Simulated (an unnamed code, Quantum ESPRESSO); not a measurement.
# 1T-SnBr2, 1 layer: simulated STM images, part 4 of 4

What would a tunnelling microscope show on 1T-SnBr2, 1 layer at either bias?

Quantum ESPRESSO 7.5; plane-wave DFT, LDA, GBRV ultrasoft pseudopotentials; geometry and cross-check by the unnamed code with PAW datasets.

So far. Step 2 (Relaxation with the unnamed code): The relaxation lowers the energy by 1056 meV an atom. Step 4 (Electrostatic potential): The vacuum is flat to 0.1 meV/Å, so its level is well defined. Inside the slab the curve depends on the local part of the pseudopotentials; only the vacuum level has a meaning of its own.

## Step 10: The same in the unnamed code

A second code with its own PAW datasets, on the same atoms.

Level of this step: plane-wave DFT, PBE, unnamed-code PAW (unnamed code).

The input, input.yaml:

```yaml
crystal:
  lattice:
    - [3.534353, 0.0, 0.0]
    - [-1.7671765, 3.0608394839, 0.0]
    - [0.0, 0.0, 19.026718712]
  atoms:
    - { symbol: Br, position: [0.6666666667, 0.3333333333, 0.3886449546] }
    - { symbol: Sn, position: [0.0, 0.0, 0.5] }
    - { symbol: Br, position: [0.3333333333, 0.6666666667, 0.6113550454] }
kpoints:
  mp_grid: { grid: [24, 24, 1] }
hamiltonian:
  xc: pbe
scf:
  occupations: { method: fermi_dirac, width: 0.05 }
  convergence: { dr2_threshold: 1.0e-08 }
output:
  band_densities:
    - { e_range: [-1.0, 0.0] }
    - { e_range: [0.0, 1.0] }
    - { e_range: [-0.3, 0.0] }
    - { e_range: [0.0, 2.2] }
  write_potential: true
  write_density: true
  volumetric_format: npy
```

On the command line:

```bash
> dft run input.yaml --threads 4 --pin off --max-ram 8192MiB --backend cpu --events-out ev --progress --plain --runs-dir out
```

Numbers of over 12 decimals in the logs are rounded to 6 here.

Log:

```text
[...]
Crystal: 3 atoms, lattice volume = 205.833 Å³
Basis set: ecut = 420 eV, 3993 PW (Γ)
Bands: 18, of which v1, the nominal top of the filled ones, is band 14 counted from 1 (13 counted from 0)
Symmetry: 12 space group operations
[...]
k-points: 61 of 576
[...]
SCF iter   1: F=—  HF=-11591.797621 eV  |F-HF|=—  |Δ(HF+E_count)|=         —  Δρ=1.49e-3  dr2=3.84e-3  ethr=1.77e-3  ⟨swp⟩=9.4  Hψ=7778  notcnv=0
[...]
SCF iter   8: F=-11591.799432 eV  HF=-11591.799432 eV  |F-HF|=5.77e-10  |Δ(HF+E_count)|=   7.99e-8  Δρ=6.78e-7  dr2=9.88e-10  ethr=3.57e-11  ⟨swp⟩=5.6  Hψ=4929  notcnv=0
SCF 1 converged in 8 iterations: F = -11591.799432 eV  dr2 = 9.88e-10
[...]
NSCF: frozen V_eff on 11 k-points
WARN: The output density's exchange-correlation potential varies sharply where the density is thin. Do not read a vacuum level from v_tot or v_xc, or from such a field of the output density. On a cell that repeats whose density bears no net charge and no dipole along the vacuum's axis use v_es (v_loc + v_h of the components); under efield.dipole_correction with no amplitude use v_es + v_field, which holds any externa [...]
SCF converged after 8 iterations
Free energy (F): -11591.799432 eV
[...]
Internal energy: -11591.799431 eV  (E = F + TS)
E sigma→0 (E₀):  -11591.799432 eV
Entropy (-TS):   -0.000001 eV (-0.000 meV/atom)
Fermi energy:    -0.596897 eV
[...]
--- Band table (eV; the first three rows and the last of 61) ---
  k-point 0: bands = [... 10 lower, -1.7556, -1.6988, -1.6652, -1.6652, 2.3666, 4.3991, 4.5824, 4.5824]
  k-point 1: bands = [... 10 lower, -1.7825, -1.7780, -1.6770, -1.5318, 2.4531, 4.2912, 4.5025, 4.5550]
  k-point 2: bands = [... 10 lower, -2.0770, -1.8564, -1.7146, -1.4015, 2.6717, 3.8082, 4.4738, 4.5463]
  k-point 60: bands = [... 10 lower, -4.9409, -3.7695, -3.7695, -2.1529, 0.5805, 0.5805, 3.2985, 7.8142]
--- Band densities, each state counted as filled ---
  window                                       electrons  max residual (eV)  cut levels
  e_range: [-1, 0]                              0.833333             1.5e-5           0
  e_range: [0, 1]                               0.718750             4.9e-4           0
  e_range: [-0.3, 0]                            0.000000                  -           0
  e_range: [0, 2.2]                             1.982639             4.9e-4           0
```

Elapsed: 4.3 s, on 4 threads of Arm Neoverse V2, shared host; peak memory 0.67 GiB; 16 s of CPU time.

Read from the output:

| Quantity | Value |
| --- | --- |
| free energy | -11591.7994 eV |
| Fermi energy | -0.5969 eV |
| gap by band count | 1.262 eV |
| corrugation, -1 to 0 eV, current set at 2.5 Å | 0.8232 Å |
| corrugation, -1 to 0 eV, current set at 3.5 Å | 0.2838 Å |
| decay constant κ of the states from -1 to 0 eV (the density falls as exp(−2κz)) | 1.298 Å⁻¹ |
| apparent barrier height (κ/0.512)², -1 to 0 eV | 6.415 eV |
| corrugation, 0 to 1 eV, current set at 2.5 Å | 1.205 Å |
| corrugation, 0 to 1 eV, current set at 3.5 Å | 0.7765 Å |
| decay constant κ of the states from 0 to 1 eV (the density falls as exp(−2κz)) | 1.396 Å⁻¹ |
| apparent barrier height (κ/0.512)², 0 to 1 eV | 7.428 eV |
| corrugation, 0 to 2.2 eV, current set at 2.5 Å | 0.6551 Å |
| corrugation, 0 to 2.2 eV, current set at 3.5 Å | 0.3353 Å |
| decay constant κ of the states from 0 to 2.2 eV (the density falls as exp(−2κz)) | 1.209 Å⁻¹ |

Tip height over the top atom over a1 and a2. Window -1 to 0 eV about the Fermi level; constant current, set by the mean density at 2.5 Å.

Values in Å, 12 rows by 16 columns, each cell a mean:
```
2.05 2.16 2.31 2.41 2.51 2.57 2.61 2.63 2.63 2.60 2.55 2.49 2.38 2.27 2.12 2.02
2.22 2.34 2.47 2.56 2.63 2.68 2.70 2.71 2.69 2.65 2.58 2.51 2.38 2.27 2.14 2.12
2.37 2.48 2.59 2.66 2.72 2.74 2.76 2.75 2.71 2.66 2.58 2.49 2.36 2.25 2.19 2.24
2.48 2.57 2.66 2.72 2.76 2.77 2.77 2.75 2.70 2.64 2.54 2.44 2.31 2.24 2.26 2.35
2.55 2.63 2.70 2.74 2.77 2.77 2.75 2.72 2.65 2.58 2.47 2.36 2.26 2.24 2.33 2.43
2.57 2.64 2.70 2.72 2.73 2.73 2.69 2.65 2.56 2.48 2.36 2.26 2.20 2.25 2.37 2.47
2.56 2.61 2.65 2.67 2.67 2.65 2.60 2.54 2.44 2.35 2.22 2.15 2.17 2.26 2.38 2.47
2.51 2.55 2.57 2.58 2.56 2.53 2.46 2.39 2.29 2.20 2.11 2.10 2.17 2.25 2.36 2.44
2.41 2.44 2.45 2.44 2.41 2.37 2.31 2.25 2.19 2.14 2.12 2.14 2.19 2.24 2.31 2.37
2.28 2.29 2.28 2.28 2.26 2.25 2.24 2.24 2.24 2.25 2.24 2.24 2.23 2.23 2.25 2.26
2.10 2.10 2.13 2.17 2.23 2.28 2.33 2.37 2.39 2.39 2.38 2.35 2.29 2.24 2.18 2.13
1.98 2.03 2.15 2.25 2.36 2.43 2.49 2.52 2.53 2.52 2.48 2.43 2.35 2.26 2.13 2.03
```
Columns: a1 from 0 to 0.958; rows upwards: a2 from 0 to 0.958.

Tip height over the top atom over a1 and a2. Window -1 to 0 eV about the Fermi level; constant current, set by the mean density at 3.5 Å.

Ten even steps from '0' (3.36 Å) to '9' (3.65 Å):
```
001123455666666554321100
011234566777776654321100
112345677888877654321100
123456788888887654321111
234567889999887654321111
345678899999887654321112
456788999999887654322223
456789999999876543222223
567889999998876543222234
567889999988765432222234
567889999887654332222334
567888888876554321112345
567788887765543211112345
566777776654432111112344
556666665543321111112334
455555554433211111112334
444444443322111111112233
333333332222111111122223
222222222222111111222222
111111122222222222222211
111111122223333332222111
000011122333444333221110
000011233444554443321100
000112344555555544321100
```
Columns: a1 from 0 to 0.958; rows upwards: a2 from 0 to 0.958.

## Step 11: Self-consistent run, with ecutwfc = 20, ecutrho = 100 and conv_thr = 1e-06

A sensitivity test on the input.

Level of this step: plane-wave DFT, LDA, GBRV ultrasoft pseudopotentials (Quantum ESPRESSO 7.5).

The input, scf.w0.in:

```
&control
  prefix = 'scf.w0'
  outdir = './out'
  pseudo_dir = './pseudo'
  calculation = 'scf'
  tprnfor = .true.
/
&system
  ibrav = 0
  nat = 3
  ntyp = 2
  ecutwfc = 20
  ecutrho = 100
  occupations = 'smearing'
  smearing = 'gaussian'
  degauss = 0.01
/
&electrons
  conv_thr = 1e-06
  mixing_beta = 0.4
  electron_maxstep = 120
  mixing_mode = 'local-TF'
/
ATOMIC_SPECIES
  Br  79.9040  br_lda_v1.4.uspp.F.UPF
  Sn  118.7100  sn_lda_v1.4.uspp.F.UPF
CELL_PARAMETERS angstrom
  3.53435299997590 0.00000000000000 0.00000000000000
  -1.76717649998795 3.06083948392087 0.00000000000000
  0.00000000000000 0.00000000000000 19.02671871200000
ATOMIC_POSITIONS crystal
  Br  0.666666666667 0.333333333333 0.388644954613
  Sn  -0.000000000000 0.000000000000 0.500000000000
  Br  0.333333333333 0.666666666667 0.611355045387
K_POINTS automatic
  12 12 1 0 0 0
```

On the command line:

```bash
> OMP_NUM_THREADS=1 mpirun -n 4 pw.x -nk 4 -in scf.w0.in > scf.w0.out
```

Log:

```text
[banner, memory and clock lines left out]
Program PWSCF v.7.5 starts
[citation notice left out]

[...]
Message from routine setup:
[...]
bravais-lattice index     =            0
     lattice parameter (alat)  =       6.6790  a.u.
     unit-cell volume          =    1389.0279 (a.u.)^3
     number of atoms/cell      =            3
     number of atomic types    =            2
     number of electrons       =        28.00
     number of Kohn-Sham states=           18
     kinetic-energy cutoff     =      20.0000  Ry
     charge density cutoff     =     100.0000  Ry
     scf convergence threshold =      1.0E-06
     mixing beta               =       0.4000
     number of iterations used =            8  local-TF  mixing
     Exchange-correlation=  SLA  PZ   NOGX NOGC
                           (   1   1   0   0   0   0   0)

[...]
PseudoPot. # 1 for Br read from file:
     ./pseudo/br_lda_v1.4.uspp.F.UPF
     Pseudo is Ultrasoft + core correction, Zval =  7.0
     Generated by new atomic code, or converted to UPF format
     Using radial grid of  879 points,  6 beta functions with:
                l(1) =   0
                l(2) =   0
                l(3) =   1
                l(4) =   1
                l(5) =   2
                l(6) =   2
     Q(r) pseudized with  8 coefficients,  rinner =    1.100   1.100   1.100
                                                       1.100   1.100

     PseudoPot. # 2 for Sn read from file:
     ./pseudo/sn_lda_v1.4.uspp.F.UPF
     Pseudo is Ultrasoft + core correction, Zval = 14.0
     Generated by new atomic code, or converted to UPF format
     Using radial grid of  891 points,  6 beta functions with:
                l(1) =   0
                l(2) =   0
                l(3) =   1
                l(4) =   1
                l(5) =   2
                l(6) =   2
     Q(r) pseudized with  8 coefficients,  rinner =    1.350   1.350   1.350
                                                       1.350   1.350

     atomic species   valence    mass     pseudopotential
     Br                7.00    79.90400     Br( 1.00)
     Sn               14.00   118.71000     Sn( 1.00)

     12 Sym. Ops., with inversion, found

[...]
number of k points=    19  Gaussian smearing, width (Ry)=  0.0100
[...]
Dense  grid:    23563 G-vectors     FFT dimensions: (  24,  24, 120)

     Smooth grid:    16879 G-vectors     FFT dimensions: (  20,  20, 108)

     Check: negative core charge=   -0.000081

     Initial potential from superposition of free atoms

     starting charge      26.9999, renormalised to      28.0000

     negative rho (up, down):  8.844E-03 0.000E+00
     Starting wfcs are   17 randomized atomic wfcs +    1 random wfcs

     Self-consistent Calculation

     iteration #  1     ecut=    20.00 Ry     beta= 0.40
     Davidson diagonalization with overlap
     ethr =  1.00E-02,  avg # of iterations =  5.4

     negative rho (up, down):  6.350E-03 0.000E+00

     total energy              =    -251.95904687 Ry
     estimated scf accuracy    <       0.33561399 Ry

     iteration #  2     ecut=    20.00 Ry     beta= 0.40
[...]
negative rho (up, down):  2.884E-03 0.000E+00

[...]
total energy              =    -251.85036263 Ry
     estimated scf accuracy    <       0.18083211 Ry

     iteration #  3     ecut=    20.00 Ry     beta= 0.40
[...]
negative rho (up, down):  2.467E-03 0.000E+00

[...]
total energy              =    -251.89054781 Ry
     estimated scf accuracy    <       0.01124692 Ry

     iteration #  4     ecut=    20.00 Ry     beta= 0.40
[...]
negative rho (up, down):  2.015E-03 0.000E+00

[...]
total energy              =    -251.89016260 Ry
     estimated scf accuracy    <       0.00680988 Ry

     iteration #  5     ecut=    20.00 Ry     beta= 0.40
[...]
negative rho (up, down):  1.953E-03 0.000E+00

[...]
total energy              =    -251.88995038 Ry
     estimated scf accuracy    <       0.00215347 Ry

     iteration #  6     ecut=    20.00 Ry     beta= 0.40
[...]
negative rho (up, down):  2.947E-03 0.000E+00

[...]
total energy              =    -251.88998346 Ry
     estimated scf accuracy    <       0.00088328 Ry

[...]
iteration # 10     ecut=    20.00 Ry     beta= 0.40
[...]
negative rho (up, down):  8.465E-03 0.000E+00

[...]
total energy              =    -251.88957515 Ry
     estimated scf accuracy    <       0.00007934 Ry

     iteration # 11     ecut=    20.00 Ry     beta= 0.40
[...]
negative rho (up, down):  8.512E-03 0.000E+00

[...]
total energy              =    -251.88959228 Ry
     estimated scf accuracy    <       0.00002376 Ry

     iteration # 12     ecut=    20.00 Ry     beta= 0.40
[...]
negative rho (up, down):  8.497E-03 0.000E+00

[...]
total energy              =    -251.88959467 Ry
     estimated scf accuracy    <       0.00000152 Ry

     iteration # 13     ecut=    20.00 Ry     beta= 0.40
[...]
negative rho (up, down):  8.527E-03 0.000E+00

[...]
End of self-consistent calculation

          k = 0.0000 0.0000 0.0000 (  2115 PWs)   bands (ev):

   -22.1292 -22.1292 -22.0616 -22.0124 -22.0124 -16.5539 -16.2700  -9.7179
    -5.1397  -2.0351  -2.0007  -2.0007  -1.9031  -1.9031   1.9059   3.3816
     4.1682   4.1682

          k = 0.0000 0.0962 0.0000 (  2111 PWs)   bands (ev):

   -22.1288 -22.1214 -22.0568 -22.0198 -22.0133 -16.5011 -16.2210  -9.6450
    -5.0797  -2.6227  -2.3329  -2.1028  -1.9537  -1.7003   2.2274   3.3579
     3.5700   4.0659

[...]
the Fermi energy is    -0.9134 ev

!    total energy              =    -251.88959453 Ry
     estimated scf accuracy    <       0.00000055 Ry
     smearing contrib. (-TS)   =      -0.00000000 Ry
     internal energy E=F+TS    =    -251.88959453 Ry

     The total energy is F=E-TS. E is the sum of the following terms:
     one-electron contribution =    -833.19906677 Ry
     hartree contribution      =     425.03669946 Ry
     xc contribution           =     -94.13781409 Ry
     ewald contribution        =     250.41058687 Ry

     convergence has been achieved in  13 iterations

     negative rho (up, down):  8.527E-03 0.000E+00

     Forces acting on atoms (cartesian axes, Ry/au):

     atom    1 type  1   force =     0.00000000    0.00000000    0.01754317
     atom    2 type  2   force =     0.00000000    0.00000000    0.00000000
     atom    3 type  1   force =     0.00000000    0.00000000   -0.01754317

     Total force =     0.024810     Total SCF correction =     0.001242

[...]
```

Hardware: 4 MPI ranks.

The changed values were drawn from a wide range, not chosen for quality; the comparison shows what they did here together.

Beside the run it was changed from:

```tsv
quantity	this run	unchanged run	difference
free energy (eV)	-3427.133	-3430.049	2.9
SCF iterations	13	12
```

The free energy moves by +9.7e+02 meV an atom.

## Step 12: Results

```yaml
corrugation_minus_1_to_0_ev_current_set_at_2p5_a: 0.78 Å
corrugation_minus_1_to_0_ev_current_set_at_3p5_a: 0.30 Å
corrugation_0_to_1_ev_current_set_at_2p5_a: 1.14 Å
corrugation_0_to_1_ev_current_set_at_3p5_a: 0.79 Å
corrugation_0_to_2p2_ev_current_set_at_2p5_a: 0.59 Å
corrugation_0_to_2p2_ev_current_set_at_3p5_a: 0.32 Å
```

The largest range of heights, 1.14 Å, belongs to the window 0 to 1 eV. For filled states (-1 to 0 eV) the brightest point lies 0.1 Å, in the plane, from a top Br atom, and the map's contrast (largest over least) is 5.2. For empty states (0 to 1 eV) the brightest point lies 0.1 Å, in the plane, from a top Br atom, and the map's contrast (largest over least) is 15. A free electron at the Fermi level would decay with κ = 0.512 √5.74 = 1.23 1/Å; the first window decays with 1.32 1/Å, as deeper states and momentum along the surface both add to κ. Corrugations from the two codes differ by at most 0.07 Å. The unnamed code ran under PBE. The images are Tersoff-Hamann maps for an s-wave tip at heights below those of a real microscope, with no tip-induced band bending. The Fermi level lies inside the gap, where the smearing puts it; windows count from there.

[Logs are printed without paths, hosts, clocks, repeated set-up lines and the standing remarks that a program may print on its own settings, such as how far it seeks lower states.]

[Hosts, paths, dates, database ids (printed as entryN), source tags and the programs' standing remarks are cut or masked in the printed files.]

[Maps of the electrostatic potential energy from the unnamed code leave out the sawtooth potential of an applied field or a dipole correction, so their vacuum need not be flat; planar profiles and work functions include it.]
